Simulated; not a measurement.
## Cr2C(OH)2 MXene monolayer in a perpendicular field

Wanted: the out-of-plane response of the Cr2C(OH)2 MXene monolayer. A positive field points along +c.

Method: plane-wave DFT, PBEsol+U-D3(BJ), built-in PAW.

In doubt: warnings of the run leave room for a lower electronic state, so energies may not be the lowest and differences between runs may mislead.

### Step 1. Set-up

The cell holds 7 atoms: 2 H, 2 O, 2 Cr and 1 C. Cell: a = 2.836 Å, b = 2.836 Å, c = 24.169 Å, α = 90.0°, β = 90.0°, γ = 120.0°. Vacuum lies along c.

### Step 2. Relaxation

The starting cell is a guess, so the in-plane lattice and the atoms are relaxed first, with the slab cut off from its images along the normal. The program lengthens the vector along the normal by itself, so c and the volume that it reports differ from the typed ones.

Contents of input.yaml:

```yaml
crystal:
  lattice:
    - [2.835976, 0.0, 0.0]
    - [-1.417988, 2.4560272605, 0.0]
    - [0.0, 0.0, 24.168788849]
  atoms:
    - { symbol: H, position: [0.3333333333, 0.6666666667, 0.3723810927] }
    - { symbol: O, position: [0.3333333333, 0.6666666667, 0.4129292561] }
    - { symbol: Cr, position: [0.6666666667, 0.3333333333, 0.4537005938], spin: 2.0 }
    - { symbol: C, position: [0.0, 0.0, 0.5] }
    - { symbol: Cr, position: [0.3333333333, 0.6666666667, 0.5462994062], spin: 2.0 }
    - { symbol: O, position: [0.6666666667, 0.3333333333, 0.5870707439] }
    - { symbol: H, position: [0.6666666667, 0.3333333333, 0.6276189073] }
  periodic: [true, true, false]
magnetization:
  spin_polarized: true
kpoints:
  mp_grid: { grid: [12, 12, 1] }
hamiltonian:
  xc: pbesol
  dispersion: d3bj
  hubbard: { sites: [{ species: Cr, l: d, u_eff: 3.0 }] }
scf:
  occupations: { method: fermi_dirac, width: 0.05 }
  convergence: { dr2_threshold: 1.0e-09 }
relax:
  f_tol: 0.004
  max_steps: 90
  cell: {}
output:
  write_potential: true
  write_density: true
  volumetric_format: npy
```

The run is started by

```bash
> dft run input.yaml --threads 4 --pin off --max-ram 6144MiB --backend cpu --events-out ev --progress --plain --runs-dir out
```

Numbers of over 12 decimals in the logs are rounded to 6 here.

The program printed:

```text
Warning: crystal.periodic: the lattice vector that does not repeat stood 0.000° off the slab's normal, 24.169 Å along it as the deck builds it. The run solves the slab on a vector along the normal, 36.138 Å long, with every atom where it was (on the deck's vector they left 18.00 Å outside them, and the widest stretch free of ions among them is 1.12 Å). A fractional position that the run reports is one of the run's ce [...]
Warning: relax.cell: scf.convergence.dr2_threshold = 1e-9 eV is looser than the 2.67758373363e-10 eV advised for a relaxation that steers and ends on the stress (1e-10 eV for each atom of the cell: 7, times the square of relax.cell.stress_2d_tol = 0.05 N/m over 16.2 Å (the atoms' height at the walk's start and 5 Å past either face), 3.092e-2 GPa, over a crystal's default 0.05). What an SCF threshold leaves in a stress goes as its square root, and in the free energy as the threshold itself, and one threshold admits the most on a small cell: [figures from the program's tests cut] Set scf.convergence.dr2_threshold to 2.67758373363e-10 eV or tighter. [rest of the remark cut]
crystal.periodic: the lattice vector that does not repeat stood 0.000° off the slab's normal, 24.169 Å along it as the deck builds it. The run solves the slab on a vector along the normal, 36.138 Å long, with every atom where it was (on the deck's vector they left 18.00 Å outside them, and the widest stretch free of ions among them is 1.12 Å). A fractional position that the run reports is one of the run's cell, which [...]
H: projections on atomic orbitals take those of the free atom 1s1, of charge +0.00 (hamiltonian.pseudopotentials.projection_atoms); the dataset's partial waves leave at most 1.2e-11 of an orbital's norm unspanned inside its sphere
O: projections on atomic orbitals take those of the free atom [He] 2s2 2p4, of charge +0.00 (hamiltonian.pseudopotentials.projection_atoms); the dataset's partial waves leave at most 1.9e-8 of an orbital's norm unspanned inside its sphere
Cr: projections on atomic orbitals take those of the free atom [Ne] 3s2 3p6 3d5 4s1, of charge +0.00 (hamiltonian.pseudopotentials.projection_atoms); the dataset's partial waves leave at most 7.0e-7 of an orbital's norm unspanned inside its sphere
C: projections on atomic orbitals take those of the free atom [He] 2s2 2p2, of charge +0.00 (hamiltonian.pseudopotentials.projection_atoms); the dataset's partial waves leave at most 3.7e-9 of an orbital's norm unspanned inside its sphere
Engine: dft, x86_64-unknown-linux-gnu
Pseudopotentials: kind: paw
Pseudopotential: H, paw, valence charge 1, recommended cutoff 420 eV (normal), H.paw
Pseudopotential: O, paw, valence charge 6, recommended cutoff 420 eV (normal), O.paw
Pseudopotential: Cr, paw, valence charge 14, recommended cutoff 420 eV (normal), Cr.paw
Pseudopotential: C, paw, valence charge 4, recommended cutoff 420 eV (normal), C.paw
Functional definition: PBEsol
  exchange = pbesol_x
  correlation = pbesol_c
Crystal: 7 atoms, lattice volume = 251.707 Å³
Basis set: ecut = 420 eV, 4957 PW (Γ), exchange–correlation on 40×40×486 points (8 copies of the dense FFT grid, shifted against one another)
Bands: 32, of which v1, the nominal top of the filled ones, is band 23 counted from 1 (22 counted from 0)
Symmetry: 12 space group operations
Space group: P-3m1 (ITA 164), of the structure as read, at distance tolerance 6.3e-5 Å
Magnetic group: BNS 164.85 (UNI 1315), of the structure as read, at distance tolerance 6.3e-5 Å
k-points: 19 of 144
Non-local potential: H, projectors of the file, l = 0: 2, l = 1: 1
Non-local potential: O, projectors of the file, l = 0: 2, l = 1: 2, l = 2: 1
Non-local potential: Cr, projectors of the file, l = 0: 3, l = 1: 2, l = 2: 3, l = 3: 1
Non-local potential: C, projectors of the file, l = 0: 2, l = 1: 2, l = 2: 1
PAW form: soft (Blöchl's): semilocal exchange-correlation on the pseudo side does not see the compensation charge
PAW frozen core: O, regenerated for the run's functional, and the local potential with it (the file was generated under x = pbe(κ = 0.804, μ = 0.219515), c = pbe(β = 0.066725))
PAW frozen core: Cr, regenerated for the run's functional, and the local potential with it (the file was generated under x = pbe(κ = 0.804, μ = 0.219515), c = pbe(β = 0.066725))
PAW frozen core: C, regenerated for the run's functional, and the local potential with it (the file was generated under x = pbe(κ = 0.804, μ = 0.219515), c = pbe(β = 0.066725))
PAW one-centre angular grid: H, 110 points (default); XC on 64 Gauss nodes
PAW one-centre angular grid: O, 110 points (default); XC on 64 Gauss nodes
PAW one-centre angular grid: Cr, 590 points (default); XC on 64 Gauss nodes
PAW one-centre angular grid: C, 110 points (default); XC on 64 Gauss nodes
Initial density: superposition of atomic densities (neutral atoms: chi_scale 0, normalization atom)
Starting moments: Σ|m| = 4 μB on 2 of 7 sites
Initial wavefunctions: pseudopotential atomic-orbital guess
Functional: x = pbesol(κ = 0.804, μ = 0.123457), c = pbesol(β = 0.046)
SCF iter   1: F=—  HF=-8101.988492 eV  |F-HF|=—  |Δ(HF+E_count)|=         —  Δρ=6.49e-2 (↑5.83e-2 ↓6.49e-2)  dr2=4.83e1  dr2_m=1.46e-1  M=3.889 μB ∫|m|=3.962 μB  β_m=1.00  ethr=3.10e-3  ⟨swp⟩=15.9  Hψ=10061  notcnv=0  defer=3
preconditioner: auto → none  [metal: Δε(μ)=0.014 eV  Ē_g=13.544 eV  σ=0.050 eV  W_gap=0.07  n_scr=22 (ndim 8)  ℏωp=12.8 eV  f_vac=0.760  D(μ)=6.40/eV (n_scr^D=24)  sad-step TF]
SCF iter   2: F=—  HF=-8094.133224 eV  |F-HF|=—  |Δ(HF+E_count)|=    7.86e0  Δρ=2.86e-2 (↑2.30e-2 ↓2.86e-2)  dr2=1.06e1  dr2_m=7.19e-1  M=4.663 μB ∫|m|=4.878 μB  β_m=1.00  ethr=3.10e-3  ⟨swp⟩=4.9  Hψ=3864  notcnv=0  defer=77
SCF iter   3: F=—  HF=-8092.810701 eV  |F-HF|=—  |Δ(HF+E_count)|=    1.32e0  Δρ=1.88e-2 (↑1.88e-2 ↓1.25e-2)  dr2=1.31e1  dr2_m=5.35e-2  M=4.283 μB ∫|m|=4.823 μB  β_m=0.30  ethr=3.10e-3  ⟨swp⟩=4.6  Hψ=3429  notcnv=0  defer=76
SCF iter   4: F=—  HF=-8092.632276 eV  |F-HF|=—  |Δ(HF+E_count)|=   1.78e-1  Δρ=1.74e-2 (↑1.74e-2 ↓9.22e-3)  dr2=2.62e0  dr2_m=2.22e-1  M=5.199 μB ∫|m|=5.447 μB  β_m=1.00  ethr=3.10e-3  ⟨swp⟩=3.8  Hψ=2681  notcnv=0  defer=76
SCF iter   5: F=—  HF=-8092.478459 eV  |F-HF|=—  |Δ(HF+E_count)|=   1.54e-1  Δρ=1.33e-2 (↑1.33e-2 ↓3.83e-3)  dr2=4.11e0  dr2_m=7.72e-2  M=4.744 μB ∫|m|=5.231 μB  β_m=0.30  ethr=3.10e-3  ⟨swp⟩=4.2  Hψ=2819  notcnv=0  defer=88
[...]
Mixer restart at iter 5: flushing history
spin-set hold released at iteration 5 (site moments contracting): the magnetisation degrees of freedom join the quasi-Newton model from the next iteration; the mixer history was flushed
[...]
SCF iter   7: F=—  HF=-8094.242797 eV  |F-HF|=—  |Δ(HF+E_count)|=   1.43e-1  Δρ=2.34e-3 (↑2.34e-3 ↓1.29e-3)  dr2=2.60e-1  dr2_m=1.86e-3  M=5.969 μB ∫|m|=6.735 μB  β_m=0.48  ethr=1.62e-4  ⟨swp⟩=5.3  Hψ=2904  notcnv=0  defer=82
SCF iter   8: F=—  HF=-8094.284232 eV  |F-HF|=—  |Δ(HF+E_count)|=   4.14e-2  Δρ=1.72e-3 (↑1.72e-3 ↓3.28e-4)  dr2=2.79e-2  dr2_m=1.72e-3  M=6.000 μB ∫|m|=6.742 μB  β_m=0.42  ethr=1.62e-4  ⟨swp⟩=4.6  Hψ=2825  notcnv=0  defer=65
SCF iter   9: F=—  HF=-8094.280870 eV  |F-HF|=—  |Δ(HF+E_count)|=   3.36e-3  Δρ=6.35e-4 (↑6.35e-4 ↓4.05e-4)  dr2=7.95e-3  dr2_m=4.01e-4  M=5.999 μB ∫|m|=6.736 μB  β_m=0.42  ethr=6.06e-5  ⟨swp⟩=2.8  Hψ=1980  notcnv=0  defer=73
SCF iter  10: F=—  HF=-8094.280139 eV  |F-HF|=—  |Δ(HF+E_count)|=   7.31e-4  Δρ=2.84e-4 (↑2.84e-4 ↓1.52e-4)  dr2=3.35e-4  dr2_m=1.08e-4  M=5.998 μB ∫|m|=6.737 μB  β_m=0.64  ethr=1.73e-5  ⟨swp⟩=2.5  Hψ=1648  notcnv=0  defer=73
SCF iter  11: F=—  HF=-8094.280513 eV  |F-HF|=—  |Δ(HF+E_count)|=   3.74e-4  Δρ=1.87e-4 (↑1.87e-4 ↓8.79e-5)  dr2=4.94e-4  dr2_m=2.35e-5  M=5.998 μB ∫|m|=6.733 μB  β_m=0.56  ethr=7.29e-7  ⟨swp⟩=3.3  Hψ=2426  notcnv=0  defer=73
SCF iter  12: F=—  HF=-8094.280468 eV  |F-HF|=—  |Δ(HF+E_count)|=   4.49e-5  Δρ=1.24e-4 (↑1.24e-4 ↓4.24e-5)  dr2=1.15e-4  dr2_m=1.43e-5  M=5.998 μB ∫|m|=6.731 μB  β_m=0.67  ethr=7.29e-7  ⟨swp⟩=2.3  Hψ=1581  notcnv=0  defer=73
SCF iter  13: F=—  HF=-8094.280467 eV  |F-HF|=—  |Δ(HF+E_count)|=   9.69e-7  Δρ=6.07e-5 (↑6.07e-5 ↓2.49e-5)  dr2=9.89e-6  dr2_m=3.88e-6  M=5.999 μB ∫|m|=6.728 μB  β_m=0.70  ethr=2.50e-7  ⟨swp⟩=2.6  Hψ=1768  notcnv=0  defer=73
SCF iter  14: F=—  HF=-8094.280469 eV  |F-HF|=—  |Δ(HF+E_count)|=   2.48e-6  Δρ=1.65e-5 (↑1.65e-5 ↓5.03e-6)  dr2=7.62e-6  dr2_m=1.93e-7  M=5.999 μB ∫|m|=6.727 μB  β_m=0.72  ethr=2.15e-8  ⟨swp⟩=3.2  Hψ=2366  notcnv=0  defer=73
SCF iter  15: F=—  HF=-8094.280469 eV  |F-HF|=—  |Δ(HF+E_count)|=   7.51e-7  Δρ=3.62e-6 (↑3.62e-6 ↓3.33e-6)  dr2=1.06e-7  dr2_m=2.77e-8  M=5.999 μB ∫|m|=6.726 μB  β_m=0.84  ethr=1.66e-8  ⟨swp⟩=1.6  Hψ=1333  notcnv=0  defer=73
SCF iter  16: F=—  HF=-8094.280469 eV  |F-HF|=—  |Δ(HF+E_count)|=   8.06e-8  Δρ=2.19e-6 (↑2.19e-6 ↓6.46e-7)  dr2=1.48e-8  dr2_m=4.20e-9  M=5.999 μB ∫|m|=6.726 μB  β_m=0.91  ethr=2.31e-10  ⟨swp⟩=3.2  Hψ=2258  notcnv=0  defer=73
SCF iter  17: F=—  HF=-8094.280469 eV  |F-HF|=—  |Δ(HF+E_count)|=   4.97e-9  Δρ=1.10e-6 (↑1.10e-6 ↓7.48e-7)  dr2=2.15e-8  dr2_m=4.91e-10  M=5.999 μB ∫|m|=6.726 μB  β_m=0.76  ethr=3.23e-11  ⟨swp⟩=3.3  Hψ=2450  notcnv=0  defer=73
SCF iter  18: F=—  HF=-8094.280469 eV  |F-HF|=—  |Δ(HF+E_count)|=   2.21e-9  Δρ=4.26e-7 (↑4.26e-7 ↓2.61e-7)  dr2=4.36e-9  dr2_m=1.14e-10  M=5.999 μB ∫|m|=6.726 μB  β_m=0.84  ethr=3.23e-11  ⟨swp⟩=1.9  Hψ=1425  notcnv=0  defer=73
SCF iter  19: F=-8094.280469 eV  HF=-8094.280469 eV  |F-HF|=4.59e-10  |Δ(HF+E_count)|=  2.26e-10  Δρ=2.14e-7 (↑2.14e-7 ↓2.09e-7)  dr2=5.70e-10  dr2_m=1.40e-11  M=5.999 μB ∫|m|=6.726 μB  ethr=2.17e-12  ⟨swp⟩=1.9  Hψ=3343  notcnv=0
SCF 1 converged in 19 iterations: F = -8094.280469 eV  dr2 = 5.70e-10
a single-point calculation of the run's input, under the relaxation's own `scf.mixing.negative_modes` where the relaxation goes by `scf.lower_state_search: light` itself or types `scf.max_iter`, was made at the relaxed geometry, from the atoms, in 19 SCF iterations in all. It converged +0.0 meV from the relaxation's final energy, with moments (0.00, -0.01, 2.63, -0.30, 2.63, -0.01, 0.00 Bohr magnetons, atom by atom), which does not count as lower, and the relaxation's result stands. No further magnetic order was relaxed to its end, and one can end lower (see `relax.adjacent_minimum`). Of at least 1 other set(s) of starting moments it isn't known whether they lead lower.
SCF converged after 15 iterations
an eigenvalue changed by more than its tolerance at an iteration that met the thresholds in force, so the SCF went on 2 times, its first undamped step at iteration 13: the last check found none over its tolerance
Magnetization: 5.9985 μB (25.9993 up, 20.0007 down)
Absolute magnetization: 6.7265 μB (∫|ρ↑−ρ↓|, with the PAW one-centre terms)
Spin contamination: 0.1760 ħ² per cell (⟨S²⟩ above its minimum at these occupations)
Per-site moments (μB) at R_I (Å): [(0.00424926, 0.400275), (-0.00716166, 0.400275), (2.627235, 0.864560), (-0.302495, 0.870329), (2.627235, 0.864560), (-0.00716166, 0.400275), (0.00424926, 0.400275)]
Free energy (F): -8094.280469 eV
Harris-Foulkes:  -8094.280469 eV  (|F-HF|=2.92e-10)
Internal energy: -8094.274770 eV  (E = F + TS)
E sigma→0 (E₀):  -8094.277619 eV
Entropy (-TS):   -0.005699 eV (-0.814 meV/atom)
Fermi energy:    -1.561202 eV
--- Per-component energies (eV) ---
  E_band       = -1085.895654
  E_kinetic    = 1148.894204
  E_local      = -172361.090581  (includes V_loc(G=0)·N_el)
  E_nonlocal   = 294.854252
  E_hartree    = 85509.860079
  E_xc         = -484.679320
  E_vxc        = -619.575330  (∫ρ·V_xc dr)
  E_hubbard    = 3.508044  (on-site DFT+U / exact-exchange correction)
  E_vhub       = -6.819470  (the Hubbard potential's part of the band-sum identity)
  E_paw        = -2740.201351  (= ΣΔE_a)
  E_vpaw       = -561.884254  (= ΣTr[D̂ρ^β])
  E_aug_tail   = 0.003141  (compensation charges beyond the density's cutoff)
  E_ewald      = 80534.846241
  E_disp       = -0.681154  (pairwise vdW)
  E_core_change = 0.411675  (= ΣΔE_core)
  E_smearing   = -0.005699  (= −TS)
  E_closure    = 0.000000  (closes the sum)
  Σ components = -8094.280469   (vs F -8094.280469, Δ=0.00e0)
--- Forces (eV/Å), atoms counted from 1 ---
  atom   1  H      0.00000000     0.00000000     0.00080658
  atom   2  O      0.00000000     0.00000000    -0.00076029
  atom   3  Cr     0.00000000    -0.00000000     0.00000714
  atom   4  C      0.00000000     0.00000000     0.00000000
  atom   5  Cr     0.00000000     0.00000000    -0.00000714
  atom   6  O      0.00000000    -0.00000000     0.00076029
  atom   7  H      0.00000000    -0.00000000    -0.00080658
  max |Σ_I F_I| component: 9.25e-18 eV/Å
--- 2D stress c σ (N/m, compression-positive) ---
        0.023774       0.000000       0.000000
       -0.000000       0.023774       0.000000
        0.000000       0.000000       0.000000
  P = ½ c Tr σ = 0.0238 N/m
--- Band table (eV; the first three rows and the last of 38) ---
  k-point 0 ↑: bands = [... 19 lower, -4.6257, -4.5530, -4.0886, -4.0886, -2.8380, -2.8380, -1.9822, -1.5767, ... 5 higher]
  k-point 1 ↑: bands = [... 19 lower, -4.7602, -4.6491, -4.0591, -3.9978, -2.8352, -2.7370, -1.8331, -1.4489, ... 5 higher]
  k-point 2 ↑: bands = [... 19 lower, -4.9891, -4.8211, -3.9938, -3.8653, -2.7356, -2.5628, -1.7412, -1.3855, ... 5 higher]
  k-point 18 ↓: bands = [... 19 lower, -3.9687, 1.3177, 1.3177, 1.3782, 2.1249, 2.1249, 2.4296, 2.9786, ... 5 higher]
  the weakly bound empty levels are not read free of the cell's end (hubbard_term)
--- Relaxed structure (9 steps of the walk, 9 accepted, 2 SCFs on fresh bases) ---
  F+E_penalty+E_count = -8094.28046872 eV   max|allowed force component| = 8.066e-4 eV/Å   (the final SCF, on the basis selected at the relaxed cell)
  cell:  # Å, volume = 291.8980 Å³
    - [3.054012, 0, 0.0]
    - [-1.527006, 2.644852, 0.0]
    - [0.0, 0.0, 36.137578]
  atoms:
    - { symbol: H, position: [0.333333, 0.666667, 0.244130] }
    - { symbol: O, position: [0.333333, 0.666667, 0.270982] }
    - { symbol: Cr, position: [0.666667, 0.333333, 0.302336] }
    - { symbol: C, position: [0, 0, 0.334400] }
    - { symbol: Cr, position: [0.333333, 0.666667, 0.366464] }
    - { symbol: O, position: [0.666667, 0.333333, 0.397818] }
    - { symbol: H, position: [0.666667, 0.333333, 0.424670] }
```

The job ended after 3.1 min (4 threads of AMD EPYC 7R43, shared host; peak memory 1 GiB).

Relaxation path:

| step | energy less that of the first step (eV) | largest force component (eV/Å) | volume (Å³) |
| --- | --- | --- | --- |
| 1 | 0.0000 | 3.5472 | 251.71 |
| 2 | -1.1451 | 2.0292 | 266.82 |
| 3 | -1.5595 | 0.6479 | 284.17 |
| 4 | -1.5874 | 0.1484 | 286.59 |
| 5 | -1.5884 | 0.0677 | 286.85 |
| 6 | -1.5886 | 0.0021 | 286.99 |
| 7* | -1.6723 | 0.0069 | 286.99 |
| 8 | -1.6761 | 0.0414 | 290.48 |
| 9 | -1.6748 | 0.0210 | 292.25 |
| 10 | -1.6752 | 0.0001 | 291.90 |
| 11* | -1.6803 | 0.0008 | 291.90 |
| 11* | -1.6803 | 0.0008 | 291.90 |

Relaxation steps marked * repeat the geometry before them on a plane-wave basis chosen anew for their cell, so energy and pressure can jump there.

Forces are held to the 12 operations that the run works with; a distortion that breaks them can't arise in this run.

| cell as run | before | after | change |
| --- | --- | --- | --- |
| a (Å) | 2.836 | 3.054 | +7.7 % |
| b (Å) | 2.836 | 3.054 | +7.7 % |

The atoms that moved most (Å, along periodic axes as changes of fractional coordinates times the final cell, across vacuum about the mean position):

| atom | dx | dy | dz | length |
| --- | --- | --- | --- | --- |
| O6 | 0.000 | 0.000 | 0.187 | 0.187 |
| O2 | 0.000 | 0.000 | -0.187 | 0.187 |
| H7 | 0.000 | 0.000 | 0.178 | 0.178 |
| H1 | 0.000 | 0.000 | -0.178 | 0.178 |
| Cr3 | 0.000 | 0.000 | -0.040 | 0.040 |
| Cr5 | 0.000 | 0.000 | 0.040 | 0.040 |

The relaxed structure:

```cif
data_structure
_symmetry_space_group_name_H-M 'P 1'
_symmetry_Int_Tables_number 1
_cell_length_a 3.0540
_cell_length_b 3.0540
_cell_length_c 36.1376
_cell_angle_alpha 90.000
_cell_angle_beta 90.000
_cell_angle_gamma 120.000
_cell_volume 291.90
loop_
_atom_site_label
_atom_site_type_symbol
_atom_site_fract_x
_atom_site_fract_y
_atom_site_fract_z
_atom_site_occupancy
H1 H 0.33333 0.66667 0.24413 1
O2 O 0.33333 0.66667 0.27098 1
Cr3 Cr 0.66667 0.33333 0.30234 1
C4 C 0.00000 0.00000 0.33440 1
Cr5 Cr 0.33333 0.66667 0.36646 1
O6 O 0.66667 0.33333 0.39782 1
H7 H 0.66667 0.33333 0.42467 1
```

Numbers from this step:

```
energy at zero smearing : -8094.2776 eV
total moment            : 5.999 μB
site moments            : 0.004249, -0.007162, 2.627, -0.3025, 2.627, -0.007162, 0.004249 μB
```

Site moment by atom:

| atom | site moment (μB) |
| --- | --- |
| H1 | 0.00 |
| O2 | -0.01 |
| Cr3 | 2.63 |
| C4 | -0.30 |
| Cr5 | 2.63 |
| O6 | -0.01 |
| H7 | 0.00 |

The lattice constant a goes from 2.836 to 3.054 Å.

(Part 1 of 3 ends here.)

[Logs are printed without paths, hosts, clocks, repeated set-up lines and the standing remarks that a program may print on its own settings, such as how far it seeks lower states.]

[Hosts, paths, dates, database ids (printed as entryN), source tags and the programs' standing remarks are cut or masked in the printed files.]

[Maps of the electrostatic potential energy from the program leave out the sawtooth potential of an applied field or a dipole correction, so their vacuum need not be flat; planar profiles and work functions include it.]
